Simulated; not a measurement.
# Carriers in Ge (2H polytype, cell built by hand), part 2 of 3

How do electrons and holes move in Ge (2H polytype, cell built by hand)? Find the band edges, their curvature and the transport coefficients against doping.

DFT r2SCAN, scalar-relativistic, plane waves, PAW; PAW set soft_1.

So far, gap on the ground-state mesh (eV): step 3 (relaxation, k-mesh 12×12×8, smearing width 0.1 eV) 0.0983; step 4 (k-mesh 9×9×6, smearing width 0.01 eV) 0.0982; step 5 (k-mesh 9×9×6, smearing width 0.01 eV, other force threshold) 0.0993. The relaxed cell has a = 3.994, c = 6.599 Å (conventional setting).

This is not the structure that Ge takes at ambient pressure and room temperature (diamond type); it is a model or a phase of other conditions.

## Step 6: Band mesh and path

Transport needs the bands over the whole zone. They are solved at fixed density on 18×18×8 points, with empty bands.

Input file input.yaml:

```yaml
crystal:
  lattice:
    - [3.9943878352, 0.0, 0.0]
    - [-1.9971939176, 3.4592413378, 0.0]
    - [0.0, 0.0, 6.5993598384]
  atoms:
    - { symbol: Ge, position: [0.3333333333, 0.6666666667, 0.5629593093] }
    - { symbol: Ge, position: [0.6666666667, 0.3333333333, 0.0629593093] }
    - { symbol: Ge, position: [0.3333333333, 0.6666666667, 0.9370406907] }
    - { symbol: Ge, position: [0.6666666667, 0.3333333333, 0.4370406907] }
kpoints:
  mp_grid: { grid: [9, 9, 6] }
  band_path:
    path:
      - [[0.0, 0.0, 0.0], [0.5, 0.0, 0.0], [0.33333333, 0.33333333, 0.0], [0.0, 0.0, 0.0], [0.0, 0.0, 0.5], [0.5, 0.0, 0.5], [0.33333333, 0.33333333, 0.5], [0.0, 0.0, 0.5]]
      - [[0.5, 0.0, 0.5], [0.5, 0.0, 0.0]]
      - [[0.33333333, 0.33333333, 0.5], [0.33333333, 0.33333333, 0.0]]
    npoints: 8
hamiltonian:
  xc: r2scan
  pseudopotentials: { kind: paw, paw: { folder: soft_1 } }
scf:
  occupations: { method: gaussian, width: 0.01 }
  n_extra_bands: 10
output:
  eigenvalues: true
  boltztrap: { nscf_kmesh: [18, 18, 8] }
checkpoint:
  read: start.run
  write: ck
  compress: false
  write_wavefunctions: false
  write_every: 100000
```

Started as:

```bash
$ dft run input.yaml --threads 4 --pin off --max-ram 9216MiB --backend cpu --events-out ev --progress --plain --runs-dir out
```

Numbers of over 12 decimals in the logs are rounded to 6 here.

The program printed:

```text
[...]
Crystal: 4 atoms, lattice volume = 91.187 Å³
Basis set: ecut = 500 eV, 2311 PW (Γ), exchange–correlation on 120×120×200 points (64 copies of the dense FFT grid, shifted against one another)
Bands: 38, of which v1, the nominal top of the filled ones, is band 28 counted from 1 (27 counted from 0)
Symmetry: 24 space group operations
[...]
k-points: 48 of 486
[...]
SCF iter   2: F=-17211.587593 eV  HF=-17211.587593 eV  |F-HF|=5.71e-10  |Δ(HF+E_count)|=   1.37e-7  Δρ=5.22e-7  dr2=1.33e-10  dr2_τ=6.43e-12  ethr=1.00e-12  ⟨swp⟩=5.2  Hψ=6031  notcnv=0
SCF 1 converged in 2 iterations: F = -17211.587593 eV  dr2 = 1.33e-10
[...]
NSCF: frozen V_eff on 75 k-points
[...]
SCF converged after 2 iterations
Free energy (F): -17211.587593 eV
[...]
Internal energy: -17211.587593 eV  (E = F + TS)
E sigma→0 (E₀):  -17211.587593 eV
Fermi energy:    8.484127 eV
[...]
--- Band table (eV; the first three rows and the last of 48) ---
  k-point 0: bands = [... 24 lower, 6.7546, 8.1364, 8.4342, 8.4342, 8.5334, 8.7224, 10.7448, 10.7448, ... 6 higher]
  k-point 1: bands = [... 24 lower, 6.8321, 6.8321, 8.2487, 8.2487, 8.6242, 9.8178, 10.9329, 10.9329, ... 6 higher]
  k-point 2: bands = [... 24 lower, 7.0582, 7.0582, 7.8417, 7.8417, 8.8919, 9.7993, 11.3710, 11.3710, ... 6 higher]
  k-point 47: bands = [... 24 lower, 3.8676, 3.8676, 6.1702, 6.1702, 9.8455, 9.8455, 12.7408, 12.7408, ... 6 higher]
```

It took 29 s on 4 threads of Intel Xeon at 2.50GHz (Skylake/Cascade Lake), shared host; peak memory 0.76 GiB.

Electronic bands along the path, in eV, zero at the Fermi level of the run; v1 is the highest filled band, c1 the lowest empty one:

```
    point     v4     v3     v2     v1    c1    c2    c3    c4
        Γ  -1.73  -0.35  -0.05  -0.05  0.05  0.24  2.26  2.26
  halfway  -4.26  -2.73  -1.54  -1.04  1.03  1.92  3.35  3.53
        M  -4.92  -3.39  -3.07  -1.70  0.59  1.79  3.67  3.79
  halfway  -4.96  -4.10  -3.21  -2.80  2.14  2.43  3.37  5.07
        K  -5.34  -3.77  -3.77  -3.50  1.50  4.79  4.79  5.33
  halfway  -4.72  -3.60  -1.78  -1.68  2.30  2.51  2.87  3.57
        Γ  -1.73  -0.35  -0.05  -0.05  0.05  0.24  2.26  2.26
  halfway  -1.56  -1.56  -0.43  -0.43  0.25  1.47  2.65  2.65
        A  -1.07  -1.07  -1.07  -1.07  0.83  0.83  3.43  3.43
  halfway  -3.11  -3.11  -2.05  -2.05  1.41  1.41  3.69  3.69
        L  -2.83  -2.83  -2.70  -2.70  0.59  0.59  2.22  2.22
  halfway  -3.94  -3.94  -2.46  -2.46  1.24  1.24  3.43  3.43
        H  -4.62  -4.62  -2.31  -2.31  1.36  1.36  4.26  4.26
  halfway  -3.00  -3.00  -2.84  -2.84  2.39  2.39  3.36  3.36
        A  -1.07  -1.07  -1.07  -1.07  0.83  0.83  3.43  3.43
jump to L  -2.83  -2.83  -2.70  -2.70  0.59  0.59  2.22  2.22
  halfway  -4.24  -3.21  -2.55  -2.05  0.72  0.74  2.99  3.66
        M  -4.92  -3.39  -3.07  -1.70  0.59  1.79  3.67  3.79
jump to H  -4.62  -4.62  -2.31  -2.31  1.36  1.36  4.26  4.26
  halfway  -5.15  -3.90  -3.12  -3.12  2.32  2.75  2.75  5.83
        K  -5.34  -3.77  -3.77  -3.50  1.50  4.79  4.79  5.33
```

On this path the gap is direct, 0.10 eV, with the valence top at Γ and the conduction bottom at Γ.

## Step 7: Search between mesh points

An extremum need not lie on a mesh point. Small steps around each candidate give slope and curvature, and a Newton step moves towards the true extremum.

input.yaml, the sections that differ from step 6:

```yaml
kpoints:
  mp_grid: { grid: [9, 9, 6] }
output:
  eigenvalues: true
  eigenstates:
    kpoints:
      - [0.0, 0.444444444, 0.375]
      - [0.032075015, 0.428406937, 0.375]
      - [0.0, 0.472222222, 0.375]
      - [0.0, 0.444444444, 0.427992993]
      - [0.022680461, 0.452746069, 0.375]
      - [0.022680461, 0.413462359, 0.375]
      - [0.022680461, 0.433104214, 0.412471705]
      - [0.022680461, 0.433104214, 0.337528295]
      - [0.0, 0.464086299, 0.412471705]
      - [0.0, 0.464086299, 0.337528295]
      - [-0.032075015, 0.460481952, 0.375]
      - [0.0, 0.416666667, 0.375]
      - [0.0, 0.444444444, 0.322007007]
      - [-0.022680461, 0.43614282, 0.375]
      - [-0.022680461, 0.47542653, 0.375]
      - [-0.022680461, 0.455784675, 0.337528295]
      - [-0.022680461, 0.455784675, 0.412471705]
      - [0.0, 0.424802589, 0.337528295]
      - [0.0, 0.424802589, 0.412471705]
# crystal, hamiltonian, scf, checkpoint: as in step 6
```

The program printed:

```text
[...]
Crystal: 4 atoms, lattice volume = 91.187 Å³
Basis set: ecut = 500 eV, 2311 PW (Γ), exchange–correlation on 120×120×200 points (64 copies of the dense FFT grid, shifted against one another)
Bands: 38, of which v1, the nominal top of the filled ones, is band 28 counted from 1 (27 counted from 0)
Symmetry: 24 space group operations
[...]
k-points: 48 of 486
[...]
SCF iter   2: F=-17211.587593 eV  HF=-17211.587593 eV  |F-HF|=5.71e-10  |Δ(HF+E_count)|=   1.37e-7  Δρ=5.22e-7  dr2=1.33e-10  dr2_τ=6.43e-12  ethr=1.00e-12  ⟨swp⟩=5.2  Hψ=6031  notcnv=0
SCF 1 converged in 2 iterations: F = -17211.587593 eV  dr2 = 1.33e-10
[...]
SCF converged after 2 iterations
Free energy (F): -17211.587593 eV
[...]
Internal energy: -17211.587593 eV  (E = F + TS)
E sigma→0 (E₀):  -17211.587593 eV
Fermi energy:    8.484127 eV
[...]
--- Band table (eV; the first three rows and the last of 48) ---
  k-point 0: bands = [... 24 lower, 6.7546, 8.1364, 8.4342, 8.4342, 8.5334, 8.7224, 10.7448, 10.7448, ... 6 higher]
  k-point 1: bands = [... 24 lower, 6.8321, 6.8321, 8.2487, 8.2487, 8.6242, 9.8178, 10.9329, 10.9329, ... 6 higher]
  k-point 2: bands = [... 24 lower, 7.0582, 7.0582, 7.8417, 7.8417, 8.8919, 9.7993, 11.3710, 11.3710, ... 6 higher]
  k-point 47: bands = [... 24 lower, 3.8676, 3.8676, 6.1702, 6.1702, 9.8455, 9.8455, 12.7408, 12.7408, ... 6 higher]
```

Elapsed: 8.6 s, on 4 threads; peak memory 0.65 GiB.

## Step 8: Locating the extrema

input.yaml, the sections that differ from step 7:

```yaml
output:
  eigenvalues: true
  eigenstates:
    kpoints:
      - [0.0, 0.453680946, 0.371985256]
      - [0.010691672, 0.44833511, 0.371985256]
      - [0.0, 0.462940206, 0.371985256]
      - [0.0, 0.453680946, 0.389649587]
      - [0.007560154, 0.456448155, 0.371985256]
      - [0.007560154, 0.443353584, 0.371985256]
      - [0.007560154, 0.449900869, 0.384475824]
      - [0.007560154, 0.449900869, 0.359494688]
      - [0.0, 0.460228231, 0.384475824]
      - [0.0, 0.460228231, 0.359494688]
      - [-0.010691672, 0.459026782, 0.371985256]
      - [0.0, 0.444421687, 0.371985256]
      - [0.0, 0.453680946, 0.354320925]
      - [-0.007560154, 0.450913738, 0.371985256]
      - [-0.007560154, 0.464008308, 0.371985256]
      - [-0.007560154, 0.457461023, 0.359494688]
      - [-0.007560154, 0.457461023, 0.384475824]
      - [0.0, 0.447133661, 0.359494688]
      - [0.0, 0.447133661, 0.384475824]
# crystal, kpoints, hamiltonian, scf, checkpoint: as in step 7
```

The program printed:

```text
[...]
Crystal: 4 atoms, lattice volume = 91.187 Å³
Basis set: ecut = 500 eV, 2311 PW (Γ), exchange–correlation on 120×120×200 points (64 copies of the dense FFT grid, shifted against one another)
Bands: 38, of which v1, the nominal top of the filled ones, is band 28 counted from 1 (27 counted from 0)
Symmetry: 24 space group operations
[...]
k-points: 48 of 486
[...]
--- Band table (eV; the first three rows and the last of 48) ---
  k-point 0: bands = [... 24 lower, 6.7546, 8.1364, 8.4342, 8.4342, 8.5334, 8.7224, 10.7448, 10.7448, ... 6 higher]
  k-point 1: bands = [... 24 lower, 6.8321, 6.8321, 8.2487, 8.2487, 8.6242, 9.8178, 10.9329, 10.9329, ... 6 higher]
  k-point 2: bands = [... 24 lower, 7.0582, 7.0582, 7.8417, 7.8417, 8.8919, 9.7993, 11.3710, 11.3710, ... 6 higher]
  k-point 47: bands = [... 24 lower, 3.8676, 3.8676, 6.1702, 6.1702, 9.8455, 9.8455, 12.7408, 12.7408, ... 6 higher]
[key lines of the parts left out:]
SCF converged after 2 iterations
Free energy (F): -17211.587593 eV
Fermi energy:    8.484127 eV
```

The job ended after 8 s (4 threads; peak memory 0.65 GiB).

## Step 9: Effective masses

Central differences along 13 directions give the curvature at each extremum. Two step lengths are used, which the caption names.

input.yaml, the sections that differ from step 8:

```yaml
output:
  eigenvalues: true
  eigenstates:
    kpoints:
      - [0.0, 0.0, 0.0]
      - [0.005085813, -0.002542906, 0.0]
      - [0.0, 0.004404443, 0.0]
      - [0.0, 0.0, 0.008402566]
      - [0.003596213, 0.001316305, 0.0]
      - [0.003596213, -0.004912518, 0.0]
      - [0.003596213, -0.001798106, 0.005941511]
      - [0.003596213, -0.001798106, -0.005941511]
      [... 204 more points cut here ...]
# crystal, kpoints, hamiltonian, scf, checkpoint: as in step 8
```

The program printed:

```text
[...]
Crystal: 4 atoms, lattice volume = 91.187 Å³
Basis set: ecut = 500 eV, 2311 PW (Γ), exchange–correlation on 120×120×200 points (64 copies of the dense FFT grid, shifted against one another)
Bands: 38, of which v1, the nominal top of the filled ones, is band 28 counted from 1 (27 counted from 0)
Symmetry: 24 space group operations
[...]
k-points: 48 of 486
[...]
SCF iter   2: F=-17211.587593 eV  HF=-17211.587593 eV  |F-HF|=5.71e-10  |Δ(HF+E_count)|=   1.37e-7  Δρ=5.22e-7  dr2=1.33e-10  dr2_τ=6.43e-12  ethr=1.00e-12  ⟨swp⟩=5.2  Hψ=6031  notcnv=0
SCF 1 converged in 2 iterations: F = -17211.587593 eV  dr2 = 1.33e-10
[...]
SCF converged after 2 iterations
Free energy (F): -17211.587593 eV
[...]
Internal energy: -17211.587593 eV  (E = F + TS)
E sigma→0 (E₀):  -17211.587593 eV
Fermi energy:    8.484127 eV
[...]
--- Band table (eV; the first three rows and the last of 48) ---
  k-point 0: bands = [... 24 lower, 6.7546, 8.1364, 8.4342, 8.4342, 8.5334, 8.7224, 10.7448, 10.7448, ... 6 higher]
  k-point 1: bands = [... 24 lower, 6.8321, 6.8321, 8.2487, 8.2487, 8.6242, 9.8178, 10.9329, 10.9329, ... 6 higher]
  k-point 2: bands = [... 24 lower, 7.0582, 7.0582, 7.8417, 7.8417, 8.8919, 9.7993, 11.3710, 11.3710, ... 6 higher]
  k-point 47: bands = [... 24 lower, 3.8676, 3.8676, 6.1702, 6.1702, 9.8455, 9.8455, 12.7408, 12.7408, ... 6 higher]
```

Wall time 28 s (4 threads); peak memory 0.81 GiB; 1.7 min of CPU time.

Numbers from this step:

| Quantity | Value |
| --- | --- |
| gap | 0.0993 eV |
| least direct gap at the extrema | 0.0993 eV |

Principal masses from central differences at 0.008 and 0.03 1/Å; none where several bands meet, where no mass tensor could be fitted or where the gap at the point is too small for a parabola. Band extrema:

```
      band          point  k1      k2      k3  valleys in the zone  degeneracy  E - E_VBM (eV)  direct gap there (eV)  m1 (m_e)  m2 (m_e)  m3 (m_e)  DOS mass of one valley (m_e)  conductivity mass (m_e)  non-parabolicity (1/eV)
conduction              Γ   0       0       0                    1           1          0.0993                 0.0993         -         -         -                             -                        -                        -
conduction  (0,0.45,0.37)   0  0.4519  0.3707                   12           1           0.397                  2.685     0.149     0.162      5.15                         0.499                     0.23                        -
conduction              M   0    -0.5       0                    3           1          0.6431                  2.292     0.108      1.29      1.37                         0.576                     0.28                     0.18
   valence              Γ   0       0       0                    1           2               0                 0.0993         -         -         -                             -                        -                        -
```

Cartesian directions of the cell. Directional masses, by row:

```
      band          point  branch from the edge  offset from the edge (eV)  m along 100 (m_e)  m along 010 (m_e)  m along 001 (m_e)  m along 110 (m_e)  m along 101 (m_e)  m along 011 (m_e)  m along 111 (m_e)
conduction              Γ                     1                          0             0.0735             0.0735               1.05             0.0735              0.137              0.137              0.106
conduction  (0,0.45,0.37)                     1                          0              0.162               2.04              0.157                0.3              0.159               0.48               0.29
conduction              M                     1                          0              0.108               1.37               1.28              0.201                0.2               1.33               0.28
   valence              Γ                     1                          0              0.472              0.472              0.468              0.472               0.47               0.47              0.471
```

The refined gap is 0.099 eV, within a few meV of the value on the ground-state mesh.

[end of part 2 of 3]

[Launcher and loader lines and one remark on files are left out of these logs.]

[Logs are printed without paths, hosts, clocks, repeated set-up lines and the standing remarks that a program may print on its own settings, such as how far it seeks lower states.]

[Hosts, paths, dates, database ids (printed as entryN), source tags and the programs' standing remarks are cut or masked in the printed files.]
